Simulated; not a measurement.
**Mo2N(OH)2 MXene monolayer in a perpendicular field**

What dipole does a perpendicular field induce in the Mo2N(OH)2 MXene monolayer? A positive field points along +c.

Main program and level: unnamed code; plane-wave DFT, PBEsol-D3(BJ), built-in PAW.

### 1. Starting point

The cell holds 7 atoms: 2 H, 2 O, 2 Mo and 1 N. Cell: a = 2.953 Å, b = 2.953 Å, c = 44.152 Å, α = 90.0°, β = 90.0°, γ = 120.0°. Vacuum lies along c.

### 2. Relaxing the slab

The starting cell is a guess, so the in-plane lattice and the atoms are relaxed first, with the slab cut off from its images along the normal.

Contents of input.yaml:

```yaml
crystal:
  lattice:
    - [2.953236, 0.0, 0.0]
    - [-1.476618, 2.5575773994, 0.0]
    - [0.0, 0.0, 44.1523190102]
  atoms:
    - { symbol: H, position: [0.3333333333, 0.6666666667, 0.4257986992] }
    - { symbol: O, position: [0.3333333333, 0.6666666667, 0.4479945888] }
    - { symbol: Mo, position: [0.6666666667, 0.3333333333, 0.4736079945], spin: 1.0 }
    - { symbol: "N", position: [0.0, 0.0, 0.5] }
    - { symbol: Mo, position: [0.3333333333, 0.6666666667, 0.5263920055], spin: 1.0 }
    - { symbol: O, position: [0.6666666667, 0.3333333333, 0.5520054112] }
    - { symbol: H, position: [0.6666666667, 0.3333333333, 0.5742013008] }
  periodic: [true, true, false]
magnetization:
  spin_polarized: true
kpoints:
  mp_grid: { grid: [12, 12, 1] }
hamiltonian:
  xc: pbesol
  dispersion: d3bj
scf:
  occupations: { method: fermi_dirac, width: 0.05 }
  convergence: { dr2_threshold: 1.0e-09 }
relax:
  f_tol: 0.004
  max_steps: 90
  cell: {}
output:
  write_potential: true
  write_density: true
  volumetric_format: npy
```

Command:

```console
> dft run input.yaml --threads 4 --pin off --max-ram 6144MiB --backend cpu --events-out ev --progress --plain --runs-dir out
```

Numbers of over 12 decimals in the logs are rounded to 6 here.

Output:

```text
Warning: relax.cell: scf.convergence.dr2_threshold = 1e-9 eV is looser than the 2.55493787526e-10 eV advised for a relaxation that steers and ends on the stress (1e-10 eV for each atom of the cell: 7, times the square of relax.cell.stress_2d_tol = 0.05 N/m over 16.6 Å (the atoms' height at the walk's start and 5 Å past either face), 3.021e-2 GPa, over a crystal's default 0.05). What an SCF threshold leaves in a stress goes as its square root, and in the free energy as the threshold itself, and one threshold admits the most on a small cell: [figures from the program's tests cut] Set scf.convergence.dr2_threshold to 2.55493787526e-10 eV or tighter. [rest of the remark cut]
Engine: dft, x86_64-unknown-linux-gnu
Pseudopotentials: kind: paw
Pseudopotential: H, paw, valence charge 1, recommended cutoff 420 eV (normal), H.paw
Pseudopotential: O, paw, valence charge 6, recommended cutoff 420 eV (normal), O.paw
Pseudopotential: Mo, paw, valence charge 14, recommended cutoff 420 eV (normal), Mo.paw
Pseudopotential: N, paw, valence charge 5, recommended cutoff 420 eV (normal), N.paw
Functional definition: PBEsol
  exchange = pbesol_x
  correlation = pbesol_c
Crystal: 7 atoms, lattice volume = 333.488 Å³
Basis set: ecut = 420 eV, 6387 PW (Γ), exchange–correlation on 40×40×600 points (8 copies of the dense FFT grid, shifted against one another)
Bands: 32, of which v1, the nominal top of the filled ones, is band 24 counted from 1 (23 counted from 0)
Symmetry: 12 space group operations
Space group: P-3m1 (ITA 164), of the structure as read, at distance tolerance 6.9e-5 Å
Magnetic group: BNS 164.85 (UNI 1315), of the structure as read, at distance tolerance 6.9e-5 Å
k-points: 19 of 144
Non-local potential: H, projectors of the file, l = 0: 2, l = 1: 1
Non-local potential: O, projectors of the file, l = 0: 2, l = 1: 2, l = 2: 1
Non-local potential: Mo, projectors of the file, l = 0: 3, l = 1: 2, l = 2: 2, l = 3: 1
Non-local potential: N, projectors of the file, l = 0: 2, l = 1: 2, l = 2: 1
PAW form: soft (Blöchl's): semilocal exchange-correlation on the pseudo side does not see the compensation charge
PAW frozen core: O, regenerated for the run's functional, and the local potential with it (the file was generated under x = pbe(κ = 0.804, μ = 0.219515), c = pbe(β = 0.066725))
PAW frozen core: Mo, regenerated for the run's functional, and the local potential with it (the file was generated under x = pbe(κ = 0.804, μ = 0.219515), c = pbe(β = 0.066725))
PAW frozen core: N, regenerated for the run's functional, and the local potential with it (the file was generated under x = pbe(κ = 0.804, μ = 0.219515), c = pbe(β = 0.066725))
PAW one-centre angular grid: H, 110 points (default); XC on 64 Gauss nodes
PAW one-centre angular grid: O, 110 points (default); XC on 64 Gauss nodes
PAW one-centre angular grid: Mo, 590 points (default); XC on 64 Gauss nodes
PAW one-centre angular grid: N, 110 points (default); XC on 64 Gauss nodes
Initial density: superposition of atomic densities (neutral atoms: chi_scale 0, normalization atom)
Starting moments: Σ|m| = 2 μB on 2 of 7 sites
Initial wavefunctions: pseudopotential atomic-orbital guess
Functional: x = pbesol(κ = 0.804, μ = 0.123457), c = pbesol(β = 0.046)
SCF iter   1: F=—  HF=-11333.308512 eV  |F-HF|=—  |Δ(HF+E_count)|=         —  Δρ=4.08e-2 (↑4.08e-2 ↓3.76e-2)  dr2=2.77e1  dr2_m=7.48e-2  M=1.216 μB ∫|m|=1.227 μB  β_m=0.30  ethr=3.10e-3  ⟨swp⟩=17.1  Hψ=10675  notcnv=0  defer=3
Mixer restart at iter 1: flushing history
preconditioner: auto → LDOS  [metal: Δε(μ)=0.050 eV  Ē_g=11.737 eV  σ=0.050 eV  W_gap=0.24  n_scr=26 (ndim 8)  ℏωp=10.6 eV  f_vac=0.792  D(μ)=2.90/eV (n_scr^D=16)]
spin=Collinear: LDOS preconditioning applied to the charge; magnetization (m = ρ↑ − ρ↓) channel mixes plain (no charge-response kernel on spin).
SCF iter   2: F=—  HF=-11328.100530 eV  |F-HF|=—  |Δ(HF+E_count)|=    5.21e0  Δρ=2.54e-2 (↑2.54e-2 ↓2.27e-2)  dr2=1.03e1  dr2_m=4.15e-2  M=1.164 μB ∫|m|=1.172 μB  β_m=0.49  ethr=3.10e-3  ⟨swp⟩=4.8  Hψ=3377  notcnv=0  defer=52
SCF iter   3: F=—  HF=-11325.893279 eV  |F-HF|=—  |Δ(HF+E_count)|=    2.21e0  Δρ=8.89e-3 (↑8.89e-3 ↓6.08e-3)  dr2=6.77e0  dr2_m=1.63e-2  M=0.903 μB ∫|m|=0.916 μB  β_m=0.63  ethr=3.10e-3  ⟨swp⟩=7.4  Hψ=4355  notcnv=0  defer=58
SCF iter   4: F=—  HF=-11325.672464 eV  |F-HF|=—  |Δ(HF+E_count)|=   2.21e-1  Δρ=5.26e-3 (↑5.26e-3 ↓2.86e-3)  dr2=1.51e0  dr2_m=1.28e-2  M=0.804 μB ∫|m|=0.819 μB  β_m=0.82  ethr=3.10e-3  ⟨swp⟩=4.3  Hψ=2141  notcnv=0  defer=47
SCF iter   5: F=—  HF=-11325.675192 eV  |F-HF|=—  |Δ(HF+E_count)|=   2.73e-3  Δρ=2.27e-3 (↑2.27e-3 ↓1.17e-3)  dr2=1.99e-1  dr2_m=7.88e-3  M=0.556 μB ∫|m|=0.571 μB  β_m=0.91  ethr=3.10e-3  ⟨swp⟩=3.9  Hψ=2413  notcnv=0  defer=50
SCF iter   6: F=—  HF=-11325.708087 eV  |F-HF|=—  |Δ(HF+E_count)|=         —  Δρ=2.44e-3 (↑2.44e-3 ↓2.29e-3)  dr2=2.75e-2  dr2_m=1.62e-2  M=0.160 μB ∫|m|=0.172 μB  β_m=0.91  ethr=4.23e-4  ⟨swp⟩=6.1  Hψ=3078  notcnv=0  defer=52
SCF iter   7: F=—  HF=-11325.702739 eV  |F-HF|=—  |Δ(HF+E_count)|=   5.35e-3  Δρ=3.92e-4 (↑3.60e-4 ↓3.92e-4)  dr2=3.99e-3  dr2_m=2.00e-4  M=0.063 μB ∫|m|=0.066 μB  β_m=0.94  ethr=5.85e-5  ⟨swp⟩=5.2  Hψ=2802  notcnv=0  defer=48
SCF iter   8: F=—  HF=-11325.704051 eV  |F-HF|=—  |Δ(HF+E_count)|=   1.31e-3  Δρ=1.76e-4 (↑1.76e-4 ↓1.46e-4)  dr2=1.33e-3  dr2_m=1.57e-5  M=0.035 μB ∫|m|=0.036 μB  β_m=0.94  ethr=8.48e-6  ⟨swp⟩=5.6  Hψ=3099  notcnv=0  defer=41
SCF iter   9: F=—  HF=-11325.704376 eV  |F-HF|=—  |Δ(HF+E_count)|=   3.25e-4  Δρ=1.16e-4 (↑1.16e-4 ↓8.89e-5)  dr2=5.85e-4  dr2_m=1.27e-5  M=0.025 μB ∫|m|=0.025 μB  β_m=0.97  ethr=2.82e-6  ⟨swp⟩=4.8  Hψ=2810  notcnv=0  defer=43
SCF iter  10: F=—  HF=-11325.704532 eV  |F-HF|=—  |Δ(HF+E_count)|=   1.56e-4  Δρ=5.15e-5 (↑5.15e-5 ↓3.37e-5)  dr2=1.09e-5  dr2_m=4.84e-6  M=0.005 μB ∫|m|=0.006 μB  β_m=0.98  ethr=1.25e-6  ⟨swp⟩=3.0  Hψ=2051  notcnv=0  defer=41
SCF iter  11: F=—  HF=-11325.704536 eV  |F-HF|=—  |Δ(HF+E_count)|=   3.93e-6  Δρ=1.03e-5 (↑1.03e-5 ↓9.82e-6)  dr2=8.49e-7  dr2_m=1.36e-7  M=0.002 μB ∫|m|=0.002 μB  β_m=0.97  ethr=2.31e-8  ⟨swp⟩=4.1  Hψ=3032  notcnv=0  defer=41
SCF iter  12: F=—  HF=-11325.704536 eV  |F-HF|=—  |Δ(HF+E_count)|=   9.38e-7  Δρ=5.11e-6 (↑5.11e-6 ↓4.93e-6)  dr2=1.65e-7  dr2_m=5.77e-8  M=0.001 μB ∫|m|=0.001 μB  β_m=0.98  ethr=1.81e-9  ⟨swp⟩=3.6  Hψ=2895  notcnv=0  defer=41
[...]
relax step   9: F+E_penalty+E_count = -11327.62497245 eV  Δ(F+E_penalty+E_count) = +1.742e-2 eV  max|allowed force component| = 5.249e-3 eV/Å  Δτ_max = 0.0000 Å  P = -0.495 N/m  Ω = 295.302 Å³  fix = [c, alpha, beta]  reactions: c -0.000 N/m  stress off target by 4.95e-1 N/m on what of the cell is left free  SCF on the basis re-selected at this cell (its energy is not comparable with the rows above)  (6 SCF iters)
relax step  10: F+E_penalty+E_count = -11327.62592973 eV  Δ(F+E_penalty+E_count) = -9.573e-4 eV  max|allowed force component| = 5.578e-3 eV/Å  Δτ_max = 0.0030 Å  P = +0.084 N/m  Ω = 294.498 Å³  energy of the carried Pulay correction = +7.414e-4 eV  fix = [c, alpha, beta]  reactions: c +0.000 N/m  (8 SCF iters, accepted)
relax step  11: F+E_penalty+E_count = -11327.62581767 eV  Δ(F+E_penalty+E_count) = +1.121e-4 eV  max|allowed force component| = 4.646e-4 eV/Å  Δτ_max = 0.0010 Å  P = +0.003 N/m  Ω = 294.635 Å³  energy of the carried Pulay correction = +6.148e-4 eV  fix = [c, alpha, beta]  reactions: c +0.000 N/m  (6 SCF iters, accepted)
iter 1 solved again at ethr=2.73e-7 eV; its pass at ethr=3.10e-3 eV (dr2=1.29e-4 eV) is discarded
SCF iter   1: F=—  HF=-11327.625351 eV  |F-HF|=—  |Δ(HF+E_count)|=         —  Δρ=3.49e-6 (↑3.49e-6 ↓3.48e-6)  dr2=2.41e-8  dr2_m=5.99e-12  M=0.000 μB ∫|m|=0.000 μB  β_m=0.65  ethr=2.73e-7  ⟨swp⟩=6.6  Hψ=15566  notcnv=0
eigensolver tolerance schedule: the retry pair's looser diagonalisation over-reported the residual by 5327.96 of it (diagonalisation noise at 0.89 of the residual, at the tolerance the schedule requests for it); recorded, not acted on — ethr = c·dr2/N_el stays at c = 1.0e-1
preconditioner: auto → LDOS  [metal: Δε(μ)=0.028 eV  Ē_g=11.119 eV  σ=0.050 eV  W_gap=0.14  n_scr=24 (ndim 8)  ℏωp=12.0 eV  f_vac=0.770  D(μ)=2.99/eV (n_scr^D=18)]
spin=Collinear: LDOS preconditioning applied to the charge; magnetization (m = ρ↑ − ρ↓) channel mixes plain (no charge-response kernel on spin).
SCF iter   2: F=—  HF=-11327.625326 eV  |F-HF|=—  |Δ(HF+E_count)|=   2.50e-5  Δρ=1.39e-6 (↑1.39e-6 ↓1.38e-6)  dr2=1.07e-8  dr2_m=1.37e-12  M=0.000 μB ∫|m|=0.000 μB  β_m=0.60  ethr=5.13e-11  ⟨swp⟩=6.1  Hψ=4828  notcnv=0
SCF iter   3: F=—  HF=-11327.625326 eV  |F-HF|=—  |Δ(HF+E_count)|=   3.54e-9  Δρ=5.28e-7 (↑5.25e-7 ↓5.28e-7)  dr2=1.35e-9  dr2_m=5.76e-13  M=0.000 μB ∫|m|=0.000 μB  β_m=0.72  ethr=2.28e-11  ⟨swp⟩=3.1  Hψ=2210  notcnv=0
SCF iter   4: F=-11327.625326 eV  HF=-11327.625326 eV  |F-HF|=1.78e-10  |Δ(HF+E_count)|=   1.54e-9  Δρ=8.28e-8 (↑8.28e-8 ↓7.56e-8)  dr2=2.76e-10  dr2_m=2.91e-13  M=0.000 μB ∫|m|=0.000 μB  ethr=2.13e-12  ⟨swp⟩=15.6  Hψ=11164  notcnv=0
the starting moments were not kept: the SCF closed with an absolute magnetisation of 1.3e-4 μB, where they sum to 2 μB in size (2 sites). That is at most 0.1 of that sum.
SCF 12 converged in 4 iterations: F = -11327.625326 eV  dr2 = 2.76e-10
relax step  12: F+E_penalty+E_count = -11327.62532619 eV  Δ(F+E_penalty+E_count) = +4.915e-4 eV  max|allowed force component| = 5.841e-4 eV/Å  Δτ_max = 0.0000 Å  P = -0.008 N/m  Ω = 294.635 Å³  fix = [c, alpha, beta]  reactions: c -0.000 N/m  stress off target by 7.78e-3 N/m on what of the cell is left free  SCF on the basis re-selected at this cell (its energy is not comparable with the rows above)  (4 SCF iters)
basis re-selected at this cell: Δ(F+E_penalty+E_count) = +4.915e-4 eV, ΔP = -0.011 N/m vs the last step (what re-selecting the basis moved, of the pressure what is left beyond the Pulay correction that the steps carried, after the strain that the cell walked since its last selection, with what the two solves' SCF thresholds leave and, on support functions, any second-order correction that the steps lacked; it is no m [...]
WARN: The output density's exchange-correlation potential varies sharply where the density is thin. Do not read a vacuum level from v_tot or v_xc, or from such a field of the output density. On a cell that repeats whose density bears no net charge and no dipole along the vacuum's axis use v_es (v_loc + v_h of the components); under efield.dipole_correction with no amplitude use v_es + v_field, which holds any externa [...]
SCF converged after 4 iterations
Magnetization: 0.0001 μB (23.5001 up, 23.4999 down)
Absolute magnetization: 0.0001 μB (∫|ρ↑−ρ↓|, with the PAW one-centre terms)
Spin contamination: 0.0000 ħ² per cell (⟨S²⟩ above its minimum at these occupations)
Per-site moments (μB) at R_I (Å): [(7.370341228229205e-7, 0.405451), (2.7408805430172254e-6, 0.405451), (-5.707747228872979e-7, 0.881927), (-3.864281274384892e-7, 0.888487), (-5.70774722998686e-7, 0.881927), (2.740880543040995e-6, 0.405451), (7.370341228260761e-7, 0.405451)]
Free energy (F): -11327.625326 eV
Harris-Foulkes:  -11327.625326 eV  (|F-HF|=1.78e-10)
Internal energy: -11327.601908 eV  (E = F + TS)
E sigma→0 (E₀):  -11327.613617 eV
Entropy (-TS):   -0.023418 eV (-3.345 meV/atom)
Fermi energy:    -2.620174 eV
--- Per-component energies (eV) ---
  E_band       = -1073.384535
  E_kinetic    = 1398.412712
  E_local      = -263081.107772  (includes V_loc(G=0)·N_el)
  E_nonlocal   = 436.305852
  E_hartree    = 130649.812048
  E_xc         = -587.819013
  E_vxc        = -743.243599  (∫ρ·V_xc dr)
  E_paw        = -6717.084178  (= ΣΔE_a)
  E_vpaw       = -383.382567  (= ΣTr[D̂ρ^β])
  E_aug_tail   = 0.002769  (compensation charges beyond the density's cutoff)
  E_ewald      = 126574.579810
  E_disp       = -1.221410  (pairwise vdW)
  E_core_change = 0.517273  (= ΣΔE_core)
  E_smearing   = -0.023418  (= −TS)
  E_closure    = 0.000000  (closes the sum)
  Σ components = -11327.625326   (vs F -11327.625326, Δ=0.00e0)
--- Forces (eV/Å), atoms counted from 1 ---
  atom   1  H     -0.00000000    -0.00000000    -0.00027292
  atom   2  O     -0.00000000    -0.00000000     0.00058406
  atom   3  Mo     0.00000000    -0.00000000    -0.00034195
  atom   4  N      0.00000000     0.00000000     0.00000000
  atom   5  Mo     0.00000000     0.00000000     0.00034195
  atom   6  O     -0.00000000     0.00000000    -0.00058406
  atom   7  H     -0.00000000     0.00000000     0.00027292
  max |Σ_I F_I| component: 3.73e-17 eV/Å
--- 2D stress c σ (N/m, compression-positive) ---
       -0.007784       0.000000      -0.000000
        0.000000      -0.007784      -0.000000
       -0.000000      -0.000000      -0.000000
  P = ½ c Tr σ = -0.0078 N/m
--- Band table (eV; the first three rows and the last of 38) ---
  k-point 0 ↑: bands = [... 20 lower, -6.0642, -4.1446, -4.0410, -4.0410, -2.9740, -2.9740, -2.8075, -2.7763, ... 4 higher]
  k-point 1 ↑: bands = [... 20 lower, -6.2291, -4.4556, -3.9035, -3.8766, -3.1213, -2.8263, -2.6975, -2.6037, ... 4 higher]
  k-point 2 ↑: bands = [... 20 lower, -6.1982, -4.9360, -3.7417, -3.3890, -3.3865, -2.4290, -2.2998, -2.1060, ... 4 higher]
  k-point 18 ↓: bands = [... 20 lower, -3.7552, -3.1866, -3.1866, -2.8541, -1.5430, -1.5430, 0.1602, 0.1602, ... 4 higher]
  the weakly bound empty levels are not read free of the cell's end (no_gap_told)
--- Relaxed structure (10 steps of the walk, 9 accepted, 2 SCFs on fresh bases) ---
  F+E_penalty+E_count = -11327.62532619 eV   max|allowed force component| = 5.841e-4 eV/Å   (the final SCF, on the basis selected at the relaxed cell)
  cell:  # Å, volume = 294.6353 Å³
    - [2.775878, 0, 0]
    - [-1.387939, 2.403981, 0]
    - [0, 0, 44.1523190102]
  atoms:
    - { symbol: H, position: [0.333333, 0.666667, 0.413095] }
    - { symbol: O, position: [0.333333, 0.666667, 0.435357] }
    - { symbol: Mo, position: [0.666667, 0.333333, 0.467407] }
    - { symbol: N, position: [0, 0, 0.5] }
    - { symbol: Mo, position: [0.333333, 0.666667, 0.532593] }
    - { symbol: O, position: [0.666667, 0.333333, 0.564643] }
    - { symbol: H, position: [0.666667, 0.333333, 0.586905] }
```

The job ended after 38 s (4 threads of AMD EPYC 9R45, shared host; peak memory 0.94 GiB; 2.4 min of CPU time).

Step by step:

```csv
step,energy less that of the first step (eV),largest force component (eV/Å),volume (Å³)
1,0.0000,2.6800,333.49
2,-0.9578,1.3180,334.97
3,-1.5581,0.6960,320.61
4,-1.9160,0.4722,299.05
5,-1.9320,0.2572,296.56
6,-1.9379,0.0063,295.31
7,-1.9379,0.0089,295.30
8,-1.9379,0.0023,295.30
9*,-1.9204,0.0052,295.30
10,-1.9214,0.0056,294.50
11,-1.9213,0.0005,294.64
12*,-1.9208,0.0006,294.64
```

Relaxation steps marked * repeat the geometry before them on a plane-wave basis chosen anew for their cell, so energy and pressure can jump there. Relaxation step 7 was tried and not accepted.

Forces are held to the 12 operations that the run works with; a distortion that breaks them can't arise in this run.

```csv
cell as run,before,after,change
a (Å),2.953,2.776,-6.0 %
b (Å),2.953,2.776,-6.0 %
```

The atoms that moved most (Å, along periodic axes as changes of fractional coordinates times the final cell, across vacuum about the mean position):

```csv
atom,dx,dy,dz,length
H1,0.000,0.000,-0.561,0.561
H7,0.000,0.000,0.561,0.561
O6,0.000,0.000,0.558,0.558
O2,0.000,0.000,-0.558,0.558
Mo3,0.000,0.000,-0.274,0.274
Mo5,0.000,0.000,0.274,0.274
```

This step gave:

```yaml
energy_at_zero_smearing: -11327.6136 eV
```

The lattice constant a goes from 2.953 to 2.776 Å.

(Part 1 of 3 ends here.)

[Logs are printed without paths, hosts, clocks, repeated set-up lines and the standing remarks that a program may print on its own settings, such as how far it seeks lower states.]

[Hosts, paths, dates, database ids (printed as entryN), source tags and the programs' standing remarks are cut or masked in the printed files.]

[Maps of the electrostatic potential energy from the program leave out the sawtooth potential of an applied field or a dipole correction, so their vacuum need not be flat; planar profiles and work functions include it.]
